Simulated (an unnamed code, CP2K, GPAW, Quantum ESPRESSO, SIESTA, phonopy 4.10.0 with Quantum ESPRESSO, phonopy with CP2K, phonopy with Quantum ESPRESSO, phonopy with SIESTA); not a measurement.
# Na3W (Pm-3m): modes at Γ in several programs

Is this structure of Na3W (Pm-3m) stable at the zone centre, and do the programs agree?

Calculated with Quantum ESPRESSO 7.5; DFT PBEsol, scalar-relativistic, plane waves, PseudoDojo norm-conserving pseudopotentials (first level).

The structure was built from a prototype and need not be the compound's stable phase.

## 1. Set-up

The structure is cubic, space group Pm-3m (No. 221). The conventional cell has a = 4.956 Å, b = 4.956 Å, c = 4.956 Å, α = 90.00°, β = 90.00°, γ = 90.00°. Nearest to W lie 12 Na at 3.50 Å. Na has 8 Na at 3.50 Å and 4 W at 3.50 Å nearest. Farther neighbours are not listed.

## 2. A first look

A cheap run with smearing and empty bands tells whether the crystal has a gap, which sets the smearing width and the k meshes later on.

This step: DFT PBEsol, scalar-relativistic, plane waves, PAW; PAW set soft_1 (unnamed code).

The input, input.yaml:

```yaml
crystal:
  lattice:
    - [4.95598704, 0.0, 0.0]
    - [0.0, 4.95598704, 0.0]
    - [0.0, 0.0, 4.95598704]
  atoms:
    - { symbol: W, position: [0.0, 0.0, 0.0] }
    - { symbol: Na, position: [0.0, 0.5, 0.5] }
    - { symbol: Na, position: [0.5, 0.0, 0.5] }
    - { symbol: Na, position: [0.5, 0.5, 0.0] }
kpoints:
  mp_grid: { grid: [4, 4, 4] }
hamiltonian:
  xc: pbesol
  pseudopotentials: { kind: paw, paw: { folder: soft_1 }, xc_functional: pbe }
scf:
  occupations: { method: gaussian, width: 0.1 }
output:
  forces: true
  stress: true
  eigenvalues: true
```

Run with:

```sh
$ dft run input.yaml --threads 4 --pin off --max-ram 9216MiB --backend cpu --events-out ev --progress --plain --runs-dir out
```

Numbers of over 12 decimals in the logs are rounded to 6 here.

Output:

```text
Engine: dft, aarch64-unknown-linux-gnu
Pseudopotentials: kind: paw
Pseudopotential: W, paw, valence charge 14, recommended cutoff 420 eV (normal), soft_1/W.paw
Pseudopotential: Na, paw, valence charge 9, recommended cutoff 420 eV (normal), soft_1/Na.paw
Functional definition: PBEsol
  exchange = pbesol_x
  correlation = pbesol_c
Crystal: 4 atoms, lattice volume = 121.728 Å³
Basis set: ecut = 420 eV, 2373 PW (Γ), exchange–correlation on 72×72×72 points (8 copies of the dense FFT grid, shifted against one another)
Bands: 25, of which v1, the nominal top of the filled ones, is band 21 counted from 1 (20 counted from 0)
Symmetry: 48 space group operations
Space group: Pm-3m (ITA 221), of the structure as read, at distance tolerance 5.0e-5 Å
k-points: 10 of 64
Non-local potential: W, projectors of the file, l = 0: 3, l = 1: 2, l = 2: 2, l = 3: 1
Non-local potential: Na, projectors of the file, l = 0: 3, l = 1: 2, l = 2: 1
[...]
E_smearing   = -0.056986  (= −TS)
  E_closure    = -0.000000  (closes the sum)
  Σ components = -14677.945415   (vs F -14677.945415, Δ=0.00e0)
--- Forces (eV/Å), atoms counted from 1 ---
  atom   1  W     -0.00000000     0.00000000     0.00000000
  atom   2  Na     0.00000000     0.00000000     0.00000000
  atom   3  Na     0.00000000    -0.00000000    -0.00000000
  atom   4  Na     0.00000000    -0.00000000     0.00000000
  max |Σ_I F_I| component: 6.57e-29 eV/Å
--- Stress (GPa, compression-positive) ---
       -4.140761       0.000000       0.000000
        0.000000      -4.140761       0.000000
        0.000000       0.000000      -4.140761
  P = ⅓ Tr σ = -4.1408 GPa (-41.408 kbar)
--- Band table (eV; the first three rows and the last of 10) ---
  k-point 0: bands = [... 17 lower, 3.2086, 3.2086, 3.9243, 3.9243, 3.9243, 5.8942, 6.1233, 6.1233]
  k-point 1: bands = [... 17 lower, 3.0623, 3.2683, 3.7643, 3.7643, 3.9444, 4.3338, 6.6022, 6.6022]
  k-point 2: bands = [... 17 lower, 2.1953, 3.3302, 3.6334, 3.6334, 3.9647, 4.1216, 7.2628, 7.2628]
  k-point 9: bands = [... 17 lower, 3.0894, 3.0894, 3.0894, 4.2624, 4.2624, 4.6495, 4.6495, 4.6495]
[key lines of the parts left out:]
SCF converged after 10 iterations
Free energy (F): -14677.945415 eV
Fermi energy:    3.702504 eV
```

Wall time 1.9 s (4 threads of Arm Neoverse V1, shared host); peak memory 0.35 GiB; 3.2 s of CPU time.

Numbers from this step:

```
pressure          : -4.141 GPa
volume per atom   : 30.43 Å³
gap on the k-mesh : 0 eV
```

No gap opens on this mesh, so smearing is kept; the start stands at -4.1 GPa.

## 3. The level's own cell, Quantum ESPRESSO PBEsol

A level has its own equilibrium cell, which is sought here; levels that aren't relaxed below take the first one's cell. Plane waves with PseudoDojo NC potentials: the basis doesn't move with the atoms and converges with the cutoff.

This step: DFT PBEsol, scalar-relativistic, plane waves, PseudoDojo norm-conserving pseudopotentials (Quantum ESPRESSO 7.5).

The input, relax.py:

```python
import os
import numpy as np
from ase.io import read, write
from ase.calculators.espresso import Espresso, EspressoProfile
from ase.constraints import FixSymmetry
from ase.optimize import BFGS
from ase.filters import FrechetCellFilter

def calculator(label):
    return Espresso(profile=EspressoProfile(command='mpirun -n 4 pw.x -nk 4', pseudo_dir=os.path.abspath('pseudo')), directory=label,
                    pseudopotentials={'W': 'W.upf', 'Na': 'Na.upf'}, kpts=(8, 8, 8),
                    input_data=dict(ecutwfc=92.0, ecutrho=368.0, occupations='smearing', smearing='fd', degauss=0.00735, conv_thr=1e-10,
                                    mixing_beta=0.7, electron_maxstep=200, tprnfor=True, tstress=True, disk_io='none'))

atoms = read('POSCAR')
atoms.set_constraint(FixSymmetry(atoms, symprec=1e-3))
atoms.calc = calculator('relax')
opt = BFGS(FrechetCellFilter(atoms), trajectory='relax.traj')
if not opt.run(fmax=0.002, steps=80):
    raise RuntimeError('relaxation not converged')
print('cell', atoms.cell.cellpar().round(4), 'volume per atom', round(atoms.get_volume() / len(atoms), 4))
```

The input, POSCAR:

```
W  Na
 1.0000000000000000
     4.9559870400000001    0.0000000000000000    0.0000000000000000
     0.0000000000000000    4.9559870400000001    0.0000000000000000
     0.0000000000000000    0.0000000000000000    4.9559870400000001
 W   Na 
   1   3
Direct
  0.0000000000000000  0.0000000000000000  0.0000000000000000
  0.0000000000000000  0.5000000000000000  0.5000000000000000
  0.5000000000000000  0.0000000000000000  0.5000000000000000
  0.5000000000000000  0.5000000000000000  0.0000000000000000
```

Run with:

```sh
$ python relax.py
```

Output:

```text
[clock times left out]
Step          Energy          fmax
BFGS:    0    -5781.522063        0.740195
BFGS:    1    -5781.545243        0.723814
BFGS:    2    -5781.870227        0.336227
BFGS:    3    -5781.926916        0.141736
BFGS:    4    -5781.936676        0.015502
BFGS:    5    -5781.936779        0.000434
cell [ 4.5548  4.5548  4.5548 90.     90.     90.    ] volume per atom 23.6231
```

Step by step:

```csv
step,energy less that of the first step (eV),volume (Å³)
1,0.0000,121.73
2,-0.0232,120.77
3,-0.3482,103.94
4,-0.4049,91.26
5,-0.4146,94.85
6,-0.4147,94.49
```

```csv
"conventional cell, symmetrised",before,after,change
a (Å),4.956,4.555,-8.1 %
b (Å),4.956,4.555,-8.1 %
c (Å),4.956,4.555,-8.1 %
volume (Å³/atom),30.43,23.62,-22.4 %
```

Final coordinates:

```cif
data_structure
_symmetry_space_group_name_H-M 'P 1'
_symmetry_Int_Tables_number 1
_cell_length_a 4.5548
_cell_length_b 4.5548
_cell_length_c 4.5548
_cell_angle_alpha 90.000
_cell_angle_beta 90.000
_cell_angle_gamma 90.000
_cell_volume 94.49
loop_
_atom_site_label
_atom_site_type_symbol
_atom_site_fract_x
_atom_site_fract_y
_atom_site_fract_z
_atom_site_occupancy
W1 W 0.00000 0.00000 0.00000 1
Na2 Na 0.00000 0.50000 0.50000 1
Na3 Na 0.50000 0.00000 0.50000 1
Na4 Na 0.50000 0.50000 0.00000 1
```

Numbers from this step:

| Item | Value |
| --- | --- |
| volume per atom | 23.62 Å³ |

The cutoff is raised for this step, since the stress converges more slowly than the forces and a low one would shrink the cell.

## 4. Forces on displaced atoms, Quantum ESPRESSO PBEsol (own cell)

At the zone centre all cells move alike, so single atoms of the unit cell are moved, by 0.02 Å along the few directions that symmetry leaves unlike.

The input, forces.py:

```python
import os
import numpy as np
from ase.io import read, write
from ase.calculators.espresso import Espresso, EspressoProfile
from glob import glob

def calculator(label):
    return Espresso(profile=EspressoProfile(command='mpirun -n 4 pw.x -nk 4', pseudo_dir=os.path.abspath('pseudo')), directory=label,
                    pseudopotentials={'W': 'W.upf', 'Na': 'Na.upf'}, kpts=(8, 8, 8),
                    input_data=dict(ecutwfc=76.0, ecutrho=304.0, occupations='smearing', smearing='fd', degauss=0.00735, conv_thr=1e-10,
                                    mixing_beta=0.7, electron_maxstep=200, tprnfor=True, tstress=False, disk_io='none'))

forces = []
for name in sorted(glob('POSCAR-*')):
    atoms = read(name, format='vasp')
    atoms.calc = calculator(name.replace('POSCAR', 'disp'))
    forces.append(atoms.get_forces())
    print(name, 'energy', round(atoms.get_potential_energy(), 6), 'eV  largest force', round(float(abs(forces[-1]).max()), 5), 'eV/A', flush=True)
np.save('forces.npy', np.array(forces))
```

The input, POSCAR:

```
W  Na
 1.0000000000000000
     4.5547595000000003    0.0000000000000000    0.0000000000000000
     0.0000000000000000    4.5547595000000003    0.0000000000000000
     0.0000000000000000    0.0000000000000000    4.5547595000000003
 W   Na 
   1   3
Direct
  0.0000000000000000  0.0000000000000000  0.0000000000000000
  0.0000000000000000  0.5000000000000000  0.5000000000000000
  0.5000000000000000  0.0000000000000000  0.5000000000000000
  0.5000000000000000  0.5000000000000000  0.0000000000000000
```

The input, displace.py:

```python
import phonopy
from phonopy.interface.calculator import read_crystal_structure, write_supercells_with_displacements

cell, info = read_crystal_structure('POSCAR', interface_mode='vasp')
ph = phonopy.Phonopy(cell, supercell_matrix=[1, 1, 1], primitive_matrix='P')
ph.generate_displacements(distance=0.02)
write_supercells_with_displacements('vasp', ph.supercell, ph.supercells_with_displacements)
ph.save('phonopy_disp.yaml')
print(len(ph.supercells_with_displacements), 'displaced supercells of', len(ph.supercell), 'atoms')
```

Run with:

```sh
$ python displace.py
$ python forces.py
```

Output:

```text
POSCAR-001 energy -5781.922861 eV  largest force 0.06719 eV/A
POSCAR-002 energy -5781.922905 eV  largest force 0.04328 eV/A
```

The largest force components lie between 0.043 and 0.067 eV/Å.

## 5. Force constants by phonopy, Quantum ESPRESSO PBEsol (own cell)

Forces over shifts give the constants, symmetry fills in the rest, and the drift of the forces is removed so that the acoustic modes vanish at Γ.

The input, phonons.py:

```python
import numpy as np
import phonopy

ph = phonopy.load('phonopy_disp.yaml', produce_fc=False, is_nac=False)
f = np.load('forces.npy')
ph.forces = f - f.mean(axis=1, keepdims=True)
ph.produce_force_constants()
ph.symmetrize_force_constants()
ph.run_qpoints([[0, 0, 0]])
print('THz', np.round(ph.qpoints.frequencies[0], 3))
ph.set_irreps([0, 0, 0], degeneracy_tolerance=0.05)
ph.show_irreps()
```

Run with:

```sh
$ python phonons.py
```

Output:

```text
THz [-0.     0.     0.     3.735  3.735  3.735  5.747  5.747  5.747  6.901
  6.901  6.901]

-------------------------------
  Irreducible representations
-------------------------------
q-point: [0. 0. 0.]
Point group: m-3m
Point group at q-point: m-3m

Original rotation matrices:

     1         2         3         4         5         6
 --------  --------  --------  --------  --------  --------
  1  0  0  -1  0  0   0 -1  0   0  1  0  -1  0  0   1  0  0
  0  1  0   0 -1  0   1  0  0  -1  0  0   0 -1  0   0  1  0
  0  0  1   0  0 -1   0  0  1   0  0 -1   0  0  1   0  0 -1

     7         8         9        10        11        12
 --------  --------  --------  --------  --------  --------
  0  1  0   0 -1  0   1  0  0  -1  0  0   0 -1  0   0  1  0
 -1  0  0   1  0  0   0 -1  0   0  1  0  -1  0  0   1  0  0
  0  0  1   0  0 -1   0  0 -1   0  0  1   0  0 -1   0  0  1

    13        14        15        16        17        18
 --------  --------  --------  --------  --------  --------
 -1  0  0   1  0  0   0  1  0   0 -1  0   0  0  1   0  0 -1
  0  1  0   0 -1  0   1  0  0  -1  0  0   1  0  0  -1  0  0
  0  0 -1   0  0  1   0  0 -1   0  0  1   0  1  0   0 -1  0

    19        20        21        22        23        24
 --------  --------  --------  --------  --------  --------
  0  0  1   0  0 -1   0  0  1   0  0 -1   0  0  1   0  0 -1
  0 -1  0   0  1  0  -1  0  0   1  0  0   0  1  0   0 -1  0
  1  0  0  -1  0  0   0 -1  0   0  1  0  -1  0  0   1  0  0

    25        26        27        28        29        30
 --------  --------  --------  --------  --------  --------
  0  0 -1   0  0  1   0  0 -1   0  0  1   0  0 -1   0  0  1
  1  0  0  -1  0  0   0 -1  0   0  1  0  -1  0  0   1  0  0
  0 -1  0   0  1  0  -1  0  0   1  0  0   0  1  0   0 -1  0

    31        32        33        34        35        36
 --------  --------  --------  --------  --------  --------
  0  0 -1   0  0  1   0  1  0   0 -1  0   1  0  0  -1  0  0
[...]
37        38        39        40        41        42
 --------  --------  --------  --------  --------  --------
[...]
43        44        45        46        47        48
 --------  --------  --------  --------  --------  --------
[...]
Transformation matrix:

 1.000  0.000  0.000
 0.000  1.000  0.000
 0.000  0.000  1.000

Rotation matrices after transformation matrix:

     E         i        C4        S4       C4^2       sgh
 --------  --------  --------  --------  --------  --------
[...]
C4        S4       C4^2       sgh       C2        sgd
 --------  --------  --------  --------  --------  --------
[...]
C4^2       sgh       C2        sgd       C3        S6
 --------  --------  --------  --------  --------  --------
[...]
C2        sgd       C3        S6        C4        S4
 --------  --------  --------  --------  --------  --------
[...]
C3        S6        C2        sgd       C3        S6
 --------  --------  --------  --------  --------  --------
[...]
C4        S4        C3        S6        C4        S4
 --------  --------  --------  --------  --------  --------
[...]
0  1  0   0 -1  0   0  0  1   0  0 -1   0  0  1   0  0 -1
  1  0  0  -1  0  0   1  0  0  -1  0  0   0 -1  0   0  1  0

    C3        S6        C2        sgd       C3        S6
 --------  --------  --------  --------  --------  --------
  0 -1  0   0  1  0  -1  0  0   1  0  0   0 -1  0   0  1  0
  0  0  1   0  0 -1   0  0  1   0  0 -1   0  0 -1   0  0  1
 -1  0  0   1  0  0   0  1  0   0 -1  0   1  0  0  -1  0  0

    C2        sgd       C3        S6        C4        S4
 --------  --------  --------  --------  --------  --------
 -1  0  0   1  0  0   0  1  0   0 -1  0   1  0  0  -1  0  0
  0  0 -1   0  0  1   0  0 -1   0  0  1   0  0 -1   0  0  1
  0 -1  0   0  1  0  -1  0  0   1  0  0   0  1  0   0 -1  0

Character table:

  1 (  -0.000): T1u
    ( 3,   0.0) ( 3, 180.0) ( 1,   0.0) ( 1, 180.0) ( 1, 180.0) ( 1,   0.0)
    ( 1,   0.0) ( 1, 180.0) ( 1, 180.0) ( 1,   0.0) ( 1, 180.0) ( 1,   0.0)
    ( 1, 180.0) ( 1,   0.0) ( 1, 180.0) ( 1,   0.0) ( 0,   0.0) ( 0,   0.0)
    ( 1, 180.0) ( 1,   0.0) ( 0,   0.0) ( 0,   0.0) ( 1,   0.0) ( 1, 180.0)
    ( 0,   0.0) ( 0,   0.0) ( 1, 180.0) ( 1,   0.0) ( 0,   0.0) ( 0,   0.0)
    ( 1,   0.0) ( 1, 180.0) ( 0,   0.0) ( 0,   0.0) ( 1,   0.0) ( 1, 180.0)
    ( 0,   0.0) ( 0,   0.0) ( 1, 180.0) ( 1,   0.0) ( 0,   0.0) ( 0,   0.0)
    ( 1, 180.0) ( 1,   0.0) ( 0,   0.0) ( 0,   0.0) ( 1,   0.0) ( 1, 180.0)

  4 (   3.735): T1u
    ( 3,   0.0) ( 3, 180.0) ( 1,   0.0) ( 1, 180.0) ( 1, 180.0) ( 1,   0.0)
    ( 1,   0.0) ( 1, 180.0) ( 1, 180.0) ( 1,   0.0) ( 1, 180.0) ( 1,   0.0)
    ( 1, 180.0) ( 1,   0.0) ( 1, 180.0) ( 1,   0.0) ( 0,   0.0) ( 0,   0.0)
    ( 1, 180.0) ( 1,   0.0) ( 0,   0.0) ( 0,   0.0) ( 1,   0.0) ( 1, 180.0)
    ( 0,   0.0) ( 0,   0.0) ( 1, 180.0) ( 1,   0.0) ( 0,   0.0) ( 0,   0.0)
    ( 1,   0.0) ( 1, 180.0) ( 0,   0.0) ( 0,   0.0) ( 1,   0.0) ( 1, 180.0)
    ( 0,   0.0) ( 0,   0.0) ( 1, 180.0) ( 1,   0.0) ( 0,   0.0) ( 0,   0.0)
    ( 1, 180.0) ( 1,   0.0) ( 0,   0.0) ( 0,   0.0) ( 1,   0.0) ( 1, 180.0)

  7 (   5.747): T2u
[...]
10 (   6.901): T1u
    ( 3,   0.0) ( 3, 180.0) ( 1,   0.0) ( 1, 180.0) ( 1, 180.0) ( 1,   0.0)
    ( 1,   0.0) ( 1, 180.0) ( 1, 180.0) ( 1,   0.0) ( 1, 180.0) ( 1,   0.0)
    ( 1, 180.0) ( 1,   0.0) ( 1, 180.0) ( 1,   0.0) ( 0,   0.0) ( 0,   0.0)
    ( 1, 180.0) ( 1,   0.0) ( 0,   0.0) ( 0,   0.0) ( 1,   0.0) ( 1, 180.0)
    ( 0,   0.0) ( 0,   0.0) ( 1, 180.0) ( 1,   0.0) ( 0,   0.0) ( 0,   0.0)
    ( 1,   0.0) ( 1, 180.0) ( 0,   0.0) ( 0,   0.0) ( 1,   0.0) ( 1, 180.0)
    ( 0,   0.0) ( 0,   0.0) ( 1, 180.0) ( 1,   0.0) ( 0,   0.0) ( 0,   0.0)
    ( 1, 180.0) ( 1,   0.0) ( 0,   0.0) ( 0,   0.0) ( 1,   0.0) ( 1, 180.0)
```

Worked out from the results:

* highest optical zone-centre mode (no LO-TO term): 230.2 cm⁻¹
* lowest optical zone-centre mode: 124.6 cm⁻¹

No LO-TO term; unit eigenvectors of the mass-weighted matrix. The modes at Γ (shares of kinetic energy by element, %):

```csv
mode,frequency (cm⁻¹),symmetry,W %,Na %
1,0.0,T1u,73,27
2,0.0,T1u,73,27
3,0.0,T1u,73,27
4,124.6,T1u,25,75
5,124.6,T1u,25,75
6,124.6,T1u,25,75
7,191.7,T2u,0,100
8,191.7,T2u,0,100
9,191.7,T2u,0,100
10,230.2,T1u,3,97
11,230.2,T1u,3,97
12,230.2,T1u,3,97
```

Displacements in mode 4 (124.6 cm⁻¹), the largest set to 1:
```
W1   0.00  0.04 -0.25
Na2  0.00 -0.08  0.48
Na3  0.00 -0.17  0.48
Na4  0.00 -0.08  1.00
```

Displacements in mode 10 (230.2 cm⁻¹), the largest set to 1:
```
W1   0.00  0.02  0.09
Na2  0.00 -0.17 -0.86
Na3  0.00  0.20 -0.86
Na4  0.00 -0.17  1.00
```

The lowest optical mode at Γ lies at 125 cm⁻¹.

## 6. Displaced cells, SIESTA PBEsol DZP

Strictly confined atomic orbitals (DZP) keep the basis small; forces then carry an error of the basis and a ripple from the real-space grid.

This step: DFT PBEsol, numerical atomic orbitals (DZP), PseudoDojo norm-conserving pseudopotentials converted to PSML (SIESTA 5.4.2).

The input, forces.py:

```python
import os
import numpy as np
from ase.io import read, write
from ase.units import Rydberg
from ase.calculators.siesta import Siesta
from ase.calculators.siesta.parameters import Species
from glob import glob

def calculator(label):
    return Siesta(label='siesta', directory=label, command='mpirun -n 4 siesta < PREFIX.fdf > PREFIX.out', xc='PBEsol', basis_set='DZP',
                  energy_shift=0.002 * Rydberg, mesh_cutoff=800 * Rydberg, spin='non-polarized', pseudo_path=os.path.abspath('pseudo'), symlink_pseudos=True,
                  species=[Species(symbol=e, basis_set='DZP', pseudopotential=e + '.psml') for e in ['W', 'Na']],
                  fdf_arguments={'kgrid.MonkhorstPack': ['10 0 0 0.0', '0 10 0 0.0', '0 0 10 0.0'], 'SCF.DM.Tolerance': 1e-6, 'MaxSCFIterations': 200, 'SCF.MustConverge': True,
                                 'ElectronicTemperature': '0.1 eV', 'SCF.Mixer.Weight': 0.2, 'SCF.Mixer.History': 8, 'Diag.ParallelOverK': True,
                                 'Grid.CellSampling': ['0.5 0.5 0.0', '0.5 0.0 0.5', '0.0 0.5 0.5']})

forces = []
for name in sorted(glob('POSCAR-*')):
    atoms = read(name, format='vasp')
    atoms.calc = calculator(name.replace('POSCAR', 'disp'))
    forces.append(atoms.get_forces())
    print(name, 'energy', round(atoms.get_potential_energy(), 6), 'eV  largest force', round(float(abs(forces[-1]).max()), 5), 'eV/A', flush=True)
np.save('forces.npy', np.array(forces))
```

POSCAR is that of step 4.

displace.py is that of step 4.

Run with:

```sh
$ python displace.py
$ python forces.py
```

Output:

```text
POSCAR-001 energy -5780.897355 eV  largest force 0.07642 eV/A
POSCAR-002 energy -5780.897636 eV  largest force 0.03925 eV/A
```

Worked out from the results:

- net force left over, by displaced cell: 6.00e-5, 1.00e-5 eV/Å

The largest force components lie between 0.039 and 0.076 eV/Å.

(Part 1 of 2 ends here.)

[Host names and launcher messages were left out of these logs when they were recorded.]

[Logs are printed without paths, hosts, clocks, repeated set-up lines and the standing remarks that a program may print on its own settings, such as how far it seeks lower states.]

[Hosts, paths, dates, database ids (printed as entryN), source tags and the programs' standing remarks are cut or masked in the printed files.]
